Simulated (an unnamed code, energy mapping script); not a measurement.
## VSe2 monolayer: J from the energies of magnetic orders

How strongly do the moments of VSe2 monolayer couple under PBE+U (1.92 eV)? The plan is to run several orders and fit a Heisenberg model.

Main program and level: unnamed code; PBE with U = 1.92 eV on V d, ortho-atomic projectors; plane waves, U on orthogonalised atomic orbitals unless named otherwise, collinear spin, no spin–orbit coupling.

### 1. Set-up

The cell holds 3 atoms: 1 V and 2 Se. Its edges and angles: a = 3.355 Å, b = 3.355 Å, c = 18.067 Å, α = 90.0°, β = 90.0°, γ = 120.0°. It derives from VSe2. one layer cut from the bulk crystal, unrelaxed, 15 A of vacuum. Vacuum lies along c.

A Hubbard U penalises fractional filling of the shell. It raises the cost of virtual hops to the neighbours, so couplings that rest on such hops usually weaken.

### 2. A run to fix the orbital filling

A corrected shell can settle in several orbital fillings. One parallel run, with an occupation width a fifth wider than the orders use, therefore is to supply the occupation matrices. All orders start from them.

input.yaml

```yaml
crystal:
  lattice:
    - [3.354999867, 0.0, 0.0]
    - [-1.677499934, 2.905515115, 0.0]
    - [0.0, 0.0, 18.067]
  atoms:
    - { symbol: V, position: [0.0, 0.0, 0.5], spin: 2.0 }
    - { symbol: Se, position: [0.666666667, 0.333333333, 0.584879] }
    - { symbol: Se, position: [0.333333333, 0.666666667, 0.415121] }
magnetization:
  spin_polarized: true
kpoints:
  mp_grid: { grid: [11, 11, 1] }
hamiltonian:
  xc: pbe
  hubbard:
    sites: [{ species: V, l: d, u_eff: 1.92 }]
    projectors: ortho-atomic
scf:
  occupations: { method: fermi_dirac, width: 0.06 }
output:
  eigenvalues: true
```

Started as:

```
$ dft run input.yaml --threads 4 --pin off --max-ram 8192MiB --backend cpu --events-out ev --progress --plain --runs-dir out
```

Numbers of over 12 decimals in the logs are rounded to 6 here.

Output:

```text
Engine: dft, aarch64-unknown-linux-gnu
Pseudopotentials: kind: paw
Pseudopotential: V, paw, valence charge 13, recommended cutoff 420 eV (normal), V.paw
Pseudopotential: Se, paw, valence charge 16, recommended cutoff 420 eV (normal), Se.paw
Functional definition: PBE
  parameter kappa = 0.804
  parameter beta = 0.066725
  exchange = pbe_x(kappa = kappa, mu = beta*pi^2/3)
  correlation = pbe_c(beta = beta)
Crystal: 3 atoms, lattice volume = 176.117 Å³
Basis set: ecut = 420 eV, 3493 PW (Γ)
Bands: 29, of which v1, the nominal top of the filled ones, is band 23 counted from 1 (22 counted from 0)
Symmetry: 12 space group operations
Space group: P-3m1 (ITA 164), of the structure as read, at distance tolerance 5.6e-5 Å
Magnetic group: BNS 164.85 (UNI 1315), of the structure as read, at distance tolerance 5.6e-5 Å
k-points: 16 of 121
Non-local potential: V, projectors of the file, l = 0: 3, l = 1: 2, l = 2: 3, l = 3: 1
Non-local potential: Se, projectors of the file, l = 0: 2, l = 1: 2, l = 2: 3, l = 3: 1
PAW form: soft (Blöchl's): semilocal exchange-correlation on the pseudo side does not see the compensation charge
PAW one-centre angular grid: V, 590 points (default); XC on 64 Gauss nodes
PAW one-centre angular grid: Se, 590 points (default); XC on 64 Gauss nodes
Initial density: superposition of atomic densities (neutral atoms: chi_scale 0, normalization atom)
Starting moments: Σ|m| = 2 μB on 1 of 3 sites
Initial wavefunctions: pseudopotential atomic-orbital guess
Functional: x = pbe(κ = 0.804, μ = 0.219515), c = pbe(β = 0.066725)
iter 1 solved again at ethr=2.78e-3 eV; its pass at ethr=3.10e-3 eV (dr2=1.25e0 eV) is discarded
SCF iter   1: F=—  HF=-13850.596360 eV  |F-HF|=—  |Δ(HF+E_count)|=         —  Δρ=2.06e-2 (↑2.06e-2 ↓1.51e-2)  dr2=1.28e0  dr2_m=3.68e-1  M=1.134 μB ∫|m|=1.973 μB  β_m=0.30  ethr=2.78e-3  ⟨swp⟩=1.0  Hψ=5743  notcnv=0
preconditioner: auto → none  [metal: Δε(μ)=0.016 eV  Ē_g=8.826 eV  σ=0.060 eV  W_gap=0.07  n_scr=18 (ndim 8)  ℏωp=11.5 eV  f_vac=0.634  D(μ)=0.93/eV (n_scr^D=4)  sad-step TF]
SCF iter   2: F=—  HF=-13850.651923 eV  |F-HF|=—  |Δ(HF+E_count)|=   5.56e-2  Δρ=1.29e-2 (↑1.04e-2 ↓1.29e-2)  dr2=1.17e0  dr2_m=1.50e-1  M=1.157 μB ∫|m|=2.058 μB  β_m=0.30  ethr=2.78e-3  ⟨swp⟩=2.0  Hψ=1089  notcnv=0
SCF iter   3: F=—  HF=-13850.670869 eV  |F-HF|=—  |Δ(HF+E_count)|=   1.89e-2  Δρ=2.21e-2 (↑2.21e-2 ↓8.18e-3)  dr2=1.67e0  dr2_m=2.09e-1  M=1.046 μB ∫|m|=1.840 μB  β_m=0.30  ethr=2.60e-3  ⟨swp⟩=2.8  Hψ=1580  notcnv=0  defer=6
SCF iter   4: F=—  HF=-13850.548499 eV  |F-HF|=—  |Δ(HF+E_count)|=   1.22e-1  Δρ=5.79e-3 (↑5.79e-3 ↓5.40e-3)  dr2=3.59e-2  dr2_m=4.45e-2  M=1.130 μB ∫|m|=1.983 μB  β_m=0.30  ethr=2.60e-3  ⟨swp⟩=2.0  Hψ=1223  notcnv=0  defer=23
[...]
Starting moments: Σ|m| = 2 μB on 1 of 3 sites; this step starts from the density that it was given
[...]
SCF 2 converged in 8 iterations: F = -13850.632992 eV  dr2 = 1.77e-8
[...]
SCF 3 converged in 6 iterations: F = -13850.635218 eV  dr2 = 1.25e-8
[...]
eigensolver tolerance schedule: the retry pair's looser diagonalisation over-reported the residual by 4205.62 of it (diagonalisation noise at 0.56 of the residual, at the tolerance the schedule requests for it); recorded, not acted on — ethr = c·dr2/N_el stays at c = 1.0e-1
[...]
spin=Collinear: Resta preconditioning applied to the charge; magnetization (m = ρ↑ − ρ↓) channel mixes plain (no charge-response kernel on spin).
[...]
SCF 4 converged in 3 iterations: F = -13850.635218 eV  dr2 = 4.75e-9
Symmetry: 2 space group operations
k-points: 61 of 121
[...]
spin=Collinear: Resta preconditioning applied to the charge; magnetization (m = ρ↑ − ρ↓) channel mixes plain (no charge-response kernel on spin).
[...]
an SCF along what the orbitals of the run's state read of its open shells (or to have them read: on a GPU, or by another smearing), with 10 of the crystal's symmetry operations given up (61 k-points in place of 16), reached no lower state that the run goes on to. This is no proof of a minimum
SCF converged after 3 iterations
Magnetization: 1.1424 μB (23.0712 up, 21.9288 down)
Absolute magnetization: 1.9008 μB (∫|ρ↑−ρ↓|, with the PAW one-centre terms)
Spin contamination: 0.1758 ħ² per cell (⟨S²⟩ above its minimum at these occupations)
Per-site moments (μB) at R_I (Å): [(1.298083, 1.019105), (-0.134561, 1.019105), (-0.134561, 1.019105)]
Free energy (F): -13850.635218 eV
Harris-Foulkes:  -13850.635218 eV  (|F-HF|=2.18e-9)
Internal energy: -13850.626244 eV  (E = F + TS)
E sigma→0 (E₀):  -13850.630731 eV
Entropy (-TS):   -0.008974 eV (-2.991 meV/atom)
Fermi energy:    0.181160 eV
--- Per-component energies (eV) ---
  E_band       = -1386.226870
  E_kinetic    = 574.510600
  E_local      = -36205.036938  (includes V_loc(G=0)·N_el)
  E_nonlocal   = -1236.617203
  E_hartree    = 17801.556912
  E_xc         = -339.705193
  E_vxc        = -362.752745  (∫ρ·V_xc dr)
  E_hubbard    = 1.809265  (on-site DFT+U / exact-exchange correction)
  E_vhub       = -0.030156  (the Hubbard potential's part of the band-sum identity)
  E_paw        = -4935.305008  (= ΣΔE_a)
  E_vpaw       = 240.591134  (= ΣTr[D̂ρ^β])
  E_aug_tail   = -0.000833  (compensation charges beyond the density's cutoff)
  E_ewald      = 10488.162154
  E_smearing   = -0.008974  (= −TS)
  E_closure    = 0.000000  (closes the sum)
  Σ components = -13850.635218   (vs F -13850.635218, Δ=0.00e0)
--- Band table (eV; the first three rows and the last of 72) ---
  k-point 0 ↑: bands = [... 19 lower, -1.5167, -1.1446, -0.7619, 0.1218, 1.2102, 1.2143, 3.6195, 3.7581, ... 2 higher]
  k-point 1 ↑: bands = [... 19 lower, -1.4824, -1.0673, -0.9166, -0.0641, 0.9692, 1.2435, 3.0724, 3.6018, ... 2 higher]
  k-point 2 ↑: bands = [... 19 lower, -2.0865, -1.2158, -0.9233, -0.4545, 0.8497, 1.2119, 2.3354, 3.3699, ... 2 higher]
  k-point 35 ↓: bands = [... 19 lower, -2.0555, -1.9132, -0.8088, 0.7089, 2.7183, 2.7619, 3.9571, 3.9794, ... 2 higher]
Occupation matrices written to <dir>
```

Run time: 81 s. Hardware: 4 threads of Arm Neoverse V2, shared host; peak memory 1.5 GiB.

The column dr2 measures how far the density is from self-consistency, as an energy; F and HF (Harris–Foulkes) agree once it is small.

Read from the output:

- final state: ferromagnetic
- electrons in the corrected shells: 3.801 e
- largest moment: 1.298 μB

### 3. Order 1: parallel, cell A of 6 atoms

The parallel order is the zero of energy for this cell and mesh.

input.yaml

```yaml
crystal:
  lattice:
    - [3.354999867, 0.0, 0.0]
    - [-3.354999868, 5.81103023, 0.0]
    - [0.0, 0.0, 18.067]
  atoms:
    - { symbol: V, position: [0.0, 0.0, 0.5], spin: 2.0 }
    - { symbol: V, position: [0.0, 0.5, 0.5], spin: 2.0 }
    - { symbol: Se, position: [0.666666667, 0.166666666, 0.584879] }
    - { symbol: Se, position: [0.666666667, 0.666666667, 0.584879] }
    - { symbol: Se, position: [0.333333333, 0.333333334, 0.415121] }
    - { symbol: Se, position: [0.333333333, 0.833333333, 0.415121] }
magnetization:
  spin_polarized: true
kpoints:
  mp_grid: { grid: [12, 6, 1] }
hamiltonian:
  xc: pbe
  hubbard:
    sites:
      - { species: V, l: d, u_eff: 1.92 }
      - { site: 0, l: d, u_eff: 1.92, starting_ns: [{ spin: up, occupation_matrix: v1_major }, { spin: down, occupation_matrix: v1_minor }] }
      - { site: 1, l: d, u_eff: 1.92, starting_ns: [{ spin: up, occupation_matrix: v1_major }, { spin: down, occupation_matrix: v1_minor }] }
    projectors: ortho-atomic
    occupation_matrices:
      v1_major:
        matrix:
          - [0.369, -0.015, 0.009, 0.006, -0.01]
          - [-0.015, 0.588, 0.017, 0.046, 0.098]
          - [0.009, 0.017, 0.608, 0.151, 0.046]
          - [0.006, 0.046, 0.151, 0.631, 0.12]
          - [-0.01, 0.098, 0.046, 0.12, 0.492]
      v1_minor:
        matrix:
          - [0.119, -0.001, 0.001, -0.001, 0.002]
          - [-0.001, 0.302, -0.001, -0.005, -0.107]
          - [0.001, -0.001, 0.301, -0.113, -0.005]
          - [-0.001, -0.005, -0.113, 0.192, -0.005]
          - [0.002, -0.107, -0.005, -0.005, 0.198]
scf:
  occupations: { method: fermi_dirac, width: 0.05 }
output:
  eigenvalues: true
```

Output:

```text
Warning: crystal.symmetry: narrowed to the stabiliser of the occupation matrices — unitary ops 8 → 4; lowered by the specified shells (site 0, l: d), (site 1, l: d); largest admitted image defect 2.2e-16, smallest excluded 2.4e-1 — at a splitting's scale: the group the occupation matrices' own texture admits
[...]
Crystal: 6 atoms, lattice volume = 352.234 Å³
Basis set: ecut = 420 eV, 6929 PW (Γ)
Bands: 57, of which v1, the nominal top of the filled ones, is band 45 counted from 1 (44 counted from 0)
Symmetry: 4 space group operations
k-points: 38 of 72
[...]
Starting moments: Σ|m| = 4 μB on 2 of 6 sites
[...]
SCF iter  23: F=-27701.265020 eV  HF=-27701.265020 eV  |F-HF|=4.84e-9  |Δ(HF+E_count)|=   6.19e-8  Δρ=1.67e-6 (↑1.67e-6 ↓6.76e-7)  dr2=1.03e-8  dr2_m=3.07e-9  M=2.282 μB ∫|m|=3.828 μB  ethr=2.29e-11  ⟨swp⟩=1.0  Hψ=12256  notcnv=0
SCF 1 converged in 23 iterations: F = -27701.265020 eV  dr2 = 1.03e-8
[...]
SCF converged after 23 iterations
Magnetization: 2.2823 μB (46.1411 up, 43.8589 down)
Absolute magnetization: 3.7937 μB (∫|ρ↑−ρ↓|, with the PAW one-centre terms)
[...]
Per-site moments (μB) at R_I (Å): [(1.295789, 1.019105), (1.295789, 1.019105), (-0.134113, 1.019105), (-0.134113, 1.019105), (-0.134113, 1.019105), (-0.134113, 1.019105)]
Free energy (F): -27701.265020 eV
[...]
Internal energy: -27701.252285 eV  (E = F + TS)
E sigma→0 (E₀):  -27701.258653 eV
Entropy (-TS):   -0.012734 eV (-2.122 meV/atom)
Fermi energy:    0.191676 eV
[...]
--- Specified on-site occupations, and those of the state reported ---
  electrons in the specified blocks: 7.6000 specified, 7.6014 found
  site 0 (l=d) ↑: largest change of an orbital's occupation 0.0054; electrons 2.6880 specified, 2.6860 found; spectral distance 0.0054
[...]
site 1 (l=d) ↓: largest change of an orbital's occupation 0.0016; electrons 1.1120 specified, 1.1148 found; spectral distance 0.0017
[...]
--- Band table (eV; the first three rows and the last of 76) ---
  k-point 0 ↑: bands = [... 41 lower, -1.1478, -1.1284, -0.7517, -0.6979, 0.1213, 0.3756, 0.9332, 1.2093, ... 8 higher]
  k-point 1 ↑: bands = [... 41 lower, -1.1281, -1.0871, -0.8840, -0.7822, -0.0340, 0.4971, 0.9530, 0.9931, ... 8 higher]
  k-point 2 ↑: bands = [... 41 lower, -1.1747, -1.1728, -0.9227, -0.8756, -0.3954, 0.7455, 0.8518, 0.9671, ... 8 higher]
  k-point 37 ↓: bands = [... 41 lower, -2.5464, -1.7824, -1.7824, 1.9831, 1.9831, 2.2082, 2.2082, 2.5526, ... 8 higher]
Occupation matrices written to <dir>
```

It took 39 s on 4 threads; peak memory 1.7 GiB.

Spin moment in the sphere by atom:

```csv
atom,spin moment in the sphere (μB)
V1,1.30
V2,1.30
Se3,-0.13
Se4,-0.13
Se5,-0.13
Se6,-0.13
```

The run ends ferromagnetic.

### 4. Run 2 (compensated +−; cell A, 6 atoms)

This order reverses 4 of the 6 neighbours at 3.35 Å, 4 of the 6 neighbours at 5.81 Å and 0 of the 6 neighbours at 6.71 Å, counted for an average magnetic atom.

input.yaml, as its differences from that of step 3:

```diff
@@ -7,3 +7,3 @@
     - { symbol: V, position: [0.0, 0.0, 0.5], spin: 2.0 }
-    - { symbol: V, position: [0.0, 0.5, 0.5], spin: 2.0 }
+    - { symbol: V, position: [0.0, 0.5, 0.5], spin: -2.0 }
     - { symbol: Se, position: [0.666666667, 0.166666666, 0.584879] }
@@ -22,3 +22,3 @@
       - { site: 0, l: d, u_eff: 1.92, starting_ns: [{ spin: up, occupation_matrix: v1_major }, { spin: down, occupation_matrix: v1_minor }] }
-      - { site: 1, l: d, u_eff: 1.92, starting_ns: [{ spin: up, occupation_matrix: v1_major }, { spin: down, occupation_matrix: v1_minor }] }
+      - { site: 1, l: d, u_eff: 1.92, starting_ns: [{ spin: up, occupation_matrix: v1_minor }, { spin: down, occupation_matrix: v1_major }] }
     projectors: ortho-atomic
```

Output:

```text
[...]
Crystal: 6 atoms, lattice volume = 352.234 Å³
Basis set: ecut = 420 eV, 6929 PW (Γ)
Bands: 57, of which v1, the nominal top of the filled ones, is band 45 counted from 1 (44 counted from 0)
Symmetry: 2 space group operations
k-points: 38 of 72
[...]
Starting moments: Σ|m| = 4 μB on 2 of 6 sites
[...]
the translation (0, 0.5, 0) carries every atom to within crystal.symmetry.tolerance of an atom of its element with the starting moment reversed, but both spin channels are solved: the dense FFT box has an odd point count along it
SCF iter   1: F=—  HF=-27701.368651 eV  |F-HF|=—  |Δ(HF+E_count)|=         —  Δρ=1.81e-2 (↑1.81e-2 ↓1.81e-2)  dr2=2.95e0  dr2_m=7.54e-1  M=0.000 μB ∫|m|=3.357 μB  β_m=0.30  ethr=3.10e-3  ⟨swp⟩=8.0  Hψ=17424  notcnv=0  defer=48
[...]
SCF iter   8: F=—  HF=-27701.242921 eV  |F-HF|=—  |Δ(HF+E_count)|=   7.29e-3  Δρ=6.55e-4 (↑6.14e-4 ↓6.55e-4)  dr2=5.73e-4  dr2_m=9.99e-4  M=0.004 μB ∫|m|=3.278 μB  β_m=0.30  ethr=3.85e-6  ⟨swp⟩=2.0  Hψ=7110  notcnv=0  defer=228
[...]
spin-set hold released at iteration 8 (site moments contracting): the magnetisation degrees of freedom join the quasi-Newton model from the next iteration; the mixer history was flushed
SCF iter   9: F=—  HF=-27701.249131 eV  |F-HF|=—  |Δ(HF+E_count)|=   6.21e-3  Δρ=7.03e-4 (↑7.03e-4 ↓6.74e-4)  dr2=2.20e-3  dr2_m=9.91e-4  M=-0.005 μB ∫|m|=3.279 μB  β_m=0.65  ethr=6.37e-7  ⟨swp⟩=2.0  Hψ=7552  notcnv=0  defer=226
[...]
SCF iter  30: F=-27701.270748 eV  HF=-27701.270748 eV  |F-HF|=8.90e-8  |Δ(HF+E_count)|=   4.80e-8  Δρ=2.09e-6 (↑1.93e-6 ↓2.09e-6)  dr2=9.99e-8  dr2_m=1.93e-9  M=-0.000 μB ∫|m|=3.290 μB  ethr=7.79e-11  ⟨swp⟩=1.0  Hψ=10807  notcnv=0
SCF 1 converged in 30 iterations: F = -27701.270748 eV  dr2 = 9.99e-8
[...]
SCF converged after 30 iterations
Magnetization: -0.0000 μB (45.0000 up, 45.0000 down)
Absolute magnetization: 3.2800 μB (∫|ρ↑−ρ↓|, with the PAW one-centre terms)
[...]
Per-site moments (μB) at R_I (Å): [(1.271969, 1.019105), (-1.271969, 1.019105), (-0.039998, 1.019105), (0.039998, 1.019105), (0.039998, 1.019105), (-0.039998, 1.019105)]
Free energy (F): -27701.270748 eV
[...]
Internal energy: -27701.250586 eV  (E = F + TS)
E sigma→0 (E₀):  -27701.260667 eV
Entropy (-TS):   -0.020161 eV (-3.360 meV/atom)
Fermi energy:    0.139973 eV
[...]
--- Specified on-site occupations, and those of the state reported ---
  electrons in the specified blocks: 7.6000 specified, 7.6375 found
[...]
--- Band table (eV; the first three rows and the last of 76) ---
  k-point 0 ↑: bands = [... 41 lower, -0.8493, -0.7726, -0.3922, 0.3682, 1.0860, 1.0930, 1.1287, 2.2127, ... 8 higher]
  k-point 1 ↑: bands = [... 41 lower, -0.9014, -0.9006, -0.3652, 0.0833, 0.9147, 1.0300, 1.1274, 2.3414, ... 8 higher]
  k-point 2 ↑: bands = [... 41 lower, -1.1826, -0.9481, -0.3925, -0.3224, 0.8794, 0.9390, 1.1048, 2.4985, ... 8 higher]
  k-point 37 ↓: bands = [... 41 lower, -2.4872, -1.9117, -1.7713, -0.1889, 0.3579, 1.2613, 2.0580, 2.1566, ... 8 higher]
Occupation matrices written to <dir>
```

The job ended after 43 s (4 threads; peak memory 1.7 GiB).

Spin moment in the sphere by atom:

```csv
atom,spin moment in the sphere (μB)
V1,1.27
V2,-1.27
Se3,-0.04
Se4,0.04
Se5,0.04
Se6,-0.04
```

The run ends antiferromagnetic, 1.01 meV a magnetic atom below the parallel order of its cell, a difference that unlike orbital or electronic states can set, not exchange alone (energies taken at zero occupation width, not the printed F).

### 5. Run 3 (parallel; cell B, 9 atoms)

The parallel order again, as the reference for this cell.

input.yaml

```yaml
crystal:
  lattice:
    - [3.354999867, 0.0, 0.0]
    - [-5.032499802, 8.716545345, 0.0]
    - [0.0, 0.0, 18.067]
  atoms:
    - { symbol: V, position: [0.0, 0.0, 0.5], spin: 2.0 }
    - { symbol: V, position: [0.0, 0.333333333, 0.5], spin: 2.0 }
    - { symbol: V, position: [0.0, 0.666666667, 0.5], spin: 2.0 }
    - { symbol: Se, position: [0.666666667, 0.111111111, 0.584879] }
    - { symbol: Se, position: [0.666666667, 0.444444444, 0.584879] }
    - { symbol: Se, position: [0.666666667, 0.777777778, 0.584879] }
    - { symbol: Se, position: [0.333333333, 0.222222222, 0.415121] }
    - { symbol: Se, position: [0.333333333, 0.555555556, 0.415121] }
    - { symbol: Se, position: [0.333333333, 0.888888889, 0.415121] }
magnetization:
  spin_polarized: true
kpoints:
  mp_grid: { grid: [12, 4, 1] }
hamiltonian:
  xc: pbe
  hubbard:
    sites:
      - { species: V, l: d, u_eff: 1.92 }
      - { site: 0, l: d, u_eff: 1.92, starting_ns: [{ spin: up, occupation_matrix: v1_major }, { spin: down, occupation_matrix: v1_minor }] }
      - { site: 1, l: d, u_eff: 1.92, starting_ns: [{ spin: up, occupation_matrix: v1_major }, { spin: down, occupation_matrix: v1_minor }] }
      - { site: 2, l: d, u_eff: 1.92, starting_ns: [{ spin: up, occupation_matrix: v1_major }, { spin: down, occupation_matrix: v1_minor }] }
    projectors: ortho-atomic
    occupation_matrices:
      v1_major:
        matrix:
          - [0.369, -0.015, 0.009, 0.006, -0.01]
          - [-0.015, 0.588, 0.017, 0.046, 0.098]
          - [0.009, 0.017, 0.608, 0.151, 0.046]
          - [0.006, 0.046, 0.151, 0.631, 0.12]
          - [-0.01, 0.098, 0.046, 0.12, 0.492]
      v1_minor:
        matrix:
          - [0.119, -0.001, 0.001, -0.001, 0.002]
          - [-0.001, 0.302, -0.001, -0.005, -0.107]
          - [0.001, -0.001, 0.301, -0.113, -0.005]
          - [-0.001, -0.005, -0.113, 0.192, -0.005]
          - [0.002, -0.107, -0.005, -0.005, 0.198]
scf:
  occupations: { method: fermi_dirac, width: 0.05 }
output:
  eigenvalues: true
```

Output:

```text
[...]
Crystal: 9 atoms, lattice volume = 528.352 Å³
Basis set: ecut = 420 eV, 10377 PW (Γ)
Bands: 85, of which v1, the nominal top of the filled ones, is band 68 counted from 1 (67 counted from 0)
Symmetry: 6 space group operations
k-points: 26 of 48
[...]
Starting moments: Σ|m| = 6 μB on 3 of 9 sites
[...]
k-point 1 ↑: bands = [... 64 lower, -1.0509, -0.8842, -0.7823, -0.7328, -0.0342, 0.4970, 0.8556, 0.9529, ... 13 higher]
  k-point 2 ↑: bands = [... 64 lower, -0.9228, -0.9228, -0.6980, -0.3955, -0.3955, 0.3755, 0.8517, 0.8517, ... 13 higher]
  k-point 25 ↓: bands = [... 64 lower, -1.7963, -0.8221, 0.6852, 1.6673, 1.6673, 2.3338, 2.3338, 2.7342, ... 13 higher]
Occupation matrices written to <dir>
[key lines of the parts left out:]
SCF converged after 23 iterations
Magnetization: 3.4234 μB (69.2117 up, 65.7883 down)
Free energy (F): -41551.897534 eV
Fermi energy:    0.191559 eV
```

It took 60 s on 4 threads; peak memory 2.6 GiB.

The run ends ferromagnetic. For each magnetic atom its energy differs from the parallel run of the first cell by 0.00 meV, an error that one common reference would have brought in.

(Part 1 of 2 ends here.)

[Logs and program files are shortened in this print: banners, set-up blocks, solver, clock and traceback lines can be left out without a mark of their own.]

[Logs are printed without paths, hosts, clocks, repeated set-up lines and the standing remarks that a program may print on its own settings, such as how far it seeks lower states.]

[Hosts, paths, dates, database ids (printed as entryN), source tags and the programs' standing remarks are cut or masked in the printed files.]

[Where a cell is said to come from a database of computed structures, the database is the Materials Project.]
